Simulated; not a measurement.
# CsNbS3 (model cell, started as cubic perovskite with Nb in the octahedra): phonon inputs changed, part 2 of 2

Wanted: the effect of changed and faulty phonon settings on CsNbS3 (model cell, started as cubic perovskite with Nb in the octahedra).

DFT PBEsol, scalar-relativistic, plane waves, PAW; PAW set soft_1.

So far, highest frequency on the path or at a solved wavevector (cm⁻¹): step 3 (response at finite wavevector) 445.

The structure was built from a prototype and need not be the compound's stable phase.

### 4. Test: SCF threshold 1e-05 eV

The change under test: SCF threshold 1e-05 eV. Left out, the threshold of a response run is 1e-10 eV or tighter, since second derivatives need a tighter ground state than energies do; the typed value is looser. Against the base run the input also has a cap on SCF iterations.

Input file input.yaml:

```yaml
crystal:
  lattice:
    - [4.8720385137, 0.0, 0.0]
    - [0.0, 4.8720385137, 0.0]
    - [0.0, 0.0, 4.8720385137]
  atoms:
    - { symbol: Cs, position: [0.0, 0.0, 0.0] }
    - { symbol: Nb, position: [0.5, 0.5, 0.5] }
    - { symbol: S, position: [0.5, 0.5, 0.0] }
    - { symbol: S, position: [0.5, 0.0, 0.5] }
    - { symbol: S, position: [0.0, 0.5, 0.5] }
kpoints:
  mp_grid: { grid: [8, 8, 8] }
hamiltonian:
  xc: pbesol
  pseudopotentials: { kind: paw, paw: { folder: soft_1 }, xc_functional: pbe }
scf:
  occupations: { method: methfessel_paxton, width: 0.2 }
  max_iter: 90
  convergence: { dr2_threshold: 1.0e-05 }
output:
  eigenvalues: true
phonons:
  method: dfpt
  qmesh: [2, 2, 2]
  temperatures: { t_max: 1000, t_step: 50 }
  qpath:
    path:
      - [[0.0, 0.0, 0.0], [0.0, 0.5, 0.0], [0.5, 0.5, 0.0], [0.0, 0.0, 0.0], [0.5, 0.5, 0.5], [0.0, 0.5, 0.0]]
      - [[0.5, 0.5, 0.5], [0.5, 0.5, 0.0]]
    npoints: 10
```

The run is started by

```bash
$ dft run input.yaml --threads 4 --pin off --max-ram 16384MiB --backend cpu --events-out ev --progress --plain --runs-dir out
```

Numbers of over 12 decimals in the logs are rounded to 6 here.

What it wrote:

```text
[...]
Crystal: 5 atoms, lattice volume = 115.646 Å³
Basis set: ecut = 420 eV, 2301 PW (Γ), exchange–correlation on 72×72×72 points (8 copies of the dense FFT grid, shifted against one another)
Bands: 25, of which v1, the nominal top of the filled ones, is band 20 counted from 1 (19 counted from 0)
Symmetry: 48 space group operations
k-points: 35 of 512
[...]
SCF iter   1: F=—  HF=-12743.059754 eV  |F-HF|=—  |Δ(HF+E_count)|=         —  Δρ=5.65e-2  dr2=8.32e0  ethr=3.10e-3  ⟨swp⟩=6.6  Hψ=4589  notcnv=0
[...]
SCF iter   9: F=-12741.149165 eV  HF=-12741.149165 eV  |F-HF|=1.74e-7  |Δ(HF+E_count)|=   9.17e-6  S|Δr|=    0.00e0  Δρ=1.66e-5  dr2=4.34e-7  ethr=2.50e-8  ⟨swp⟩=19.7  Hψ=10882  notcnv=0
SCF 1 converged in 9 iterations: F = -12741.149165 eV  dr2 = 4.34e-7
  Residual-converged pass: ⟨swp⟩=1.1  Hψ=1192  notcnv=0  max |occ|·‖R‖ = 7.1e-9 eV (tolerance 1.0e-8 eV)  dr2=4.34e-7  dr2_onsite=6.01e-9  max |Δocc| = 5.4e-10
[...]
SCF iter   2: F=-12741.149165 eV  HF=-12741.149165 eV  |F-HF|=6.24e-9  |Δ(HF+E_count)|=   6.49e-7  S|Δr|=    0.00e0  Δρ=9.64e-6  dr2=1.38e-7  ethr=1.09e-9  ⟨swp⟩=7.1  Hψ=3371  notcnv=0
SCF 2 converged in 2 iterations: F = -12741.149165 eV  dr2 = 1.38e-7
[...]
SCF converged after 9 iterations
[...]
Free energy (F): -12741.149165 eV
[...]
Internal energy: -12741.148866 eV  (E = F + TS)
E sigma→0 (E₀):  -12741.149090 eV
Entropy (-TS):   -0.000299 eV (-0.060 meV/atom)
Fermi energy:    7.901310 eV
[...]
--- Band table (eV; the first three rows and the last of 35) ---
  k-point 0: bands = [... 16 lower, 6.6768, 7.2163, 7.2163, 7.2163, 7.6543, 7.6543, 7.6543, 9.3112, ... 6 higher]
  k-point 1: bands = [... 16 lower, 6.5711, 7.1199, 7.2269, 7.2997, 7.2997, 8.0761, 8.0761, 9.3260, ... 6 higher]
  k-point 2: bands = [... 16 lower, 6.3415, 6.4022, 7.2188, 7.2188, 7.2530, 8.8812, 8.8812, 9.3529, ... 6 higher]
  k-point 34: bands = [... 16 lower, 4.6879, 8.0175, 8.0175, 8.0175, 10.4745, 10.4745, 10.4745, 13.2119, ... 6 higher]
[...]
ASR residual: 2.257e-2 → 0.000e0 eV/Å²; symmetrization residual: 1.725e-7 eV/Å²
  ASR residual per site (eV/Å²): 7.00e-3 2.26e-2 1.21e-2 1.21e-2 1.21e-2
[...]
--- Phonons (arbitrary-q DFPT): 4 irreducible q on the 2×2×2 mesh ---
[...]
interpolated dispersion: 62 rows × 15 modes
[...]
```

Run time: 3.4 min. Hardware: 4 threads of Arm Neoverse V2, shared host; peak memory 1.3 GiB.

This step gave:

- sum-rule residual before enforcement: 0.02257 eV/Å²
- lowest frequency on the path: -204.9 cm⁻¹
- lowest mode on the q mesh (acoustic modes at Γ apart): -204.9 cm⁻¹

Frequencies (cm⁻¹) solved at each irreducible wavevector; negative means imaginary. Frequencies by wavevector, by row:

```csv
q in reciprocal lattice units,star,mode 1,mode 2,mode 3,mode 4,mode 13,mode 14,mode 15
0 0 0,1,0,0,0,60.5,288.4,288.4,288.4
0 0 -0.5,3,25.4,25.4,72.7,72.7,277.6,277.6,380.5
0 -0.5 -0.5,3,-37.1,71,71,77.8,223.4,262,417.4
-0.5 -0.5 -0.5,1,-204.9,-204.9,74.5,74.5,219.5,219.5,444.6
```

Patterns of degenerate modes are one choice out of their space. The modes at Γ (shares of kinetic energy by element, %):

```csv
mode,frequency (cm⁻¹),symmetry,Cs %,Nb %,S %
1,0.0,acoustic,41,29,30
2,0.0,acoustic,41,29,30
3,0.0,acoustic,41,29,30
4,60.5,T1u,18,71,11
5,60.5,T1u,18,71,11
6,60.5,T1u,18,71,11
7,114.6,T1u,40,0,60
8,114.6,T1u,40,0,60
9,114.6,T1u,40,0,60
10,158.9,T2u,0,0,100
11,158.9,T2u,0,0,100
12,158.9,T2u,0,0,100
13,288.4,T1u,0,0,99
14,288.4,T1u,0,0,99
15,288.4,T1u,0,0,99
```

With SCF threshold 1e-05 eV the modes on the same q mesh, paired by rank, move by up to 0.1 cm⁻¹.

### 5. Test: Gaussian smearing 0.01 eV

The change under test: Gaussian smearing 0.01 eV. Smearing changes how the states near the Fermi level or the gap screen a displacement.

input.yaml: that of step 4 with these lines changed.

```diff
@@ -17,5 +17,3 @@
 scf:
-  occupations: { method: methfessel_paxton, width: 0.2 }
-  max_iter: 90
-  convergence: { dr2_threshold: 1.0e-05 }
+  occupations: { method: gaussian, width: 0.01 }
 output:
```

What it wrote:

```text
[...]
Crystal: 5 atoms, lattice volume = 115.646 Å³
Basis set: ecut = 420 eV, 2301 PW (Γ), exchange–correlation on 72×72×72 points (8 copies of the dense FFT grid, shifted against one another)
Bands: 25, of which v1, the nominal top of the filled ones, is band 20 counted from 1 (19 counted from 0)
Symmetry: 48 space group operations
k-points: 35 of 512
[...]
SCF iter   1: F=—  HF=-12743.060171 eV  |F-HF|=—  |Δ(HF+E_count)|=         —  Δρ=5.64e-2  dr2=8.31e0  ethr=3.10e-3  ⟨swp⟩=7.7  Hψ=4882  notcnv=0
[...]
SCF iter  12: F=-12741.152296 eV  HF=-12741.152296 eV  |F-HF|=1.82e-12  |Δ(HF+E_count)|=  9.46e-11  Δρ=7.72e-8  dr2=8.35e-12  ethr=1.00e-12  ⟨swp⟩=12.2  Hψ=5737  notcnv=0
SCF 1 converged in 12 iterations: F = -12741.152296 eV  dr2 = 8.35e-12
[...]
SCF iter  12: F=-12741.152296 eV  HF=-12741.152296 eV  |F-HF|=7.28e-12  |Δ(HF+E_count)|=  3.64e-12  Δρ=2.34e-10  dr2=1.06e-16  ethr=1.00e-12  ⟨swp⟩=1.1  Hψ=1901  notcnv=0
SCF 2 converged in 12 iterations: F = -12741.152296 eV  dr2 = 1.06e-16
[...]
SCF converged after 12 iterations
Free energy (F): -12741.152296 eV
[...]
Internal energy: -12741.152296 eV  (E = F + TS)
E sigma→0 (E₀):  -12741.152296 eV
Fermi energy:    7.911768 eV
[...]
--- Band table (eV; the first three rows and the last of 35) ---
  k-point 0: bands = [... 16 lower, 6.6799, 7.2057, 7.2057, 7.2057, 7.6558, 7.6558, 7.6558, 9.3001, ... 1 higher]
  k-point 1: bands = [... 16 lower, 6.5741, 7.1206, 7.2163, 7.2984, 7.2984, 8.0722, 8.0722, 9.3149, ... 1 higher]
  k-point 2: bands = [... 16 lower, 6.3445, 6.4038, 7.2196, 7.2196, 7.2423, 8.8755, 8.8755, 9.3416, ... 1 higher]
  k-point 34: bands = [... 16 lower, 4.6865, 8.0212, 8.0212, 8.0212, 10.4651, 10.4651, 10.4651, 13.2122, ... 1 higher]
[...]
ASR residual: 8.306e-5 → 0.000e0 eV/Å²; symmetrization residual: 2.117e-6 eV/Å²
  ASR residual per site (eV/Å²): 1.44e-5 5.05e-6 8.31e-5 8.31e-5 8.31e-5
[...]
--- Phonons (arbitrary-q DFPT): 4 irreducible q on the 2×2×2 mesh ---
[...]
interpolated dispersion: 62 rows × 15 modes
[...]
```

Run time: 3 min. Hardware: 4 threads; peak memory 1.2 GiB; 12 min of CPU time.

Numbers from this step:

```yaml
gap_on_the_k_mesh: 0.08225 eV
sum_rule_residual_before_enforcement: 8.31e-5 eV/Å²
lowest_frequency_on_the_path: -288.0 cm⁻¹
highest_frequency_on_the_path_or_at_a_solved_wavevector: 444.3 cm⁻¹
highest_optical_mode_at_the_zone_centre_no_lo_to_term: 287.2 cm⁻¹
lowest_optical_zone_centre_mode: 47.67 cm⁻¹
lowest_mode_on_the_q_mesh_acoustic_modes_at_gamma_apart: -288.0 cm⁻¹
```

Frequencies (cm⁻¹) solved at each irreducible wavevector; negative means imaginary. Frequencies by wavevector, by row:

```csv
q in reciprocal lattice units,star,mode 1,mode 2,mode 3,mode 4,mode 13,mode 14,mode 15
0 0 0,1,0,0,0,47.7,287.2,287.2,287.2
0 0 -0.5,3,4.9,4.9,72.8,72.8,276.6,276.6,389.2
0 -0.5 -0.5,3,-129.2,-42.5,71.1,71.1,224.8,260.6,418.3
-0.5 -0.5 -0.5,1,-288,-288,74.4,74.4,218.6,218.6,443.9
```

Patterns of degenerate modes are one choice out of their space. The modes at Γ (shares of kinetic energy by element, %):

```csv
mode,frequency (cm⁻¹),symmetry,Cs %,Nb %,S %
1,0.0,acoustic,41,29,30
2,0.0,acoustic,41,29,30
3,0.0,acoustic,41,29,30
4,47.7,T1u,14,71,16
5,47.7,T1u,14,71,16
6,47.7,T1u,14,71,16
7,111.8,T1u,45,0,55
8,111.8,T1u,45,0,55
9,111.8,T1u,45,0,55
10,161.8,T2u,0,0,100
11,161.8,T2u,0,0,100
12,161.8,T2u,0,0,100
13,287.2,T1u,0,0,100
14,287.2,T1u,0,0,100
15,287.2,T1u,0,0,100
```

With Gaussian smearing 0.01 eV the modes on the same q mesh, paired by rank, move by up to 113.5 cm⁻¹.

### 6. Results

| Item | Value |
| --- | --- |
| highest optical mode at the zone centre (no LO-TO term), base | 288 cm⁻¹ |
| lowest optical zone-centre mode, base | 60.5 cm⁻¹ |
| highest optical mode at the zone centre (no LO-TO term), SCF threshold 1e-05 eV | 288 cm⁻¹ |
| lowest optical zone-centre mode, SCF threshold 1e-05 eV | 60.5 cm⁻¹ |
| highest optical mode at the zone centre (no LO-TO term), Gaussian smearing 0.01 eV | 287 cm⁻¹ |
| lowest optical zone-centre mode, Gaussian smearing 0.01 eV | 47.7 cm⁻¹ |

What this shows: Of the tests that ran, the largest move (113.5 cm⁻¹) comes with Gaussian smearing 0.01 eV. With SCF threshold 1e-05 eV the modes on the same q mesh, paired by rank, move by up to 0.1 cm⁻¹. With Gaussian smearing 0.01 eV the modes on the same q mesh, paired by rank, move by up to 113.5 cm⁻¹. The base run itself has imaginary modes: it ran to its end, but the structure is not a minimum. With no gap, or one that is small against the smearing, the frequencies hang on the k mesh and the smearing, most of all near Kohn anomalies. Spin-orbit coupling is left out, which can matter for the heavy elements here. The PAW files were made for PBE and serve the other functionals too. A phonon run warned that its eigensolver left some bands unconverged in a pass. The starting cell was built on a prototype and not taken from a measurement, so the phase need not exist. These are harmonic frequencies at zero temperature: anharmonic shifts, linewidths and thermal expansion are left out.

[Logs are printed without paths, hosts, clocks, repeated set-up lines and the standing remarks that a program may print on its own settings, such as how far it seeks lower states.]

[Hosts, paths, dates, database ids (printed as entryN), source tags and the programs' standing remarks are cut or masked in the printed files.]
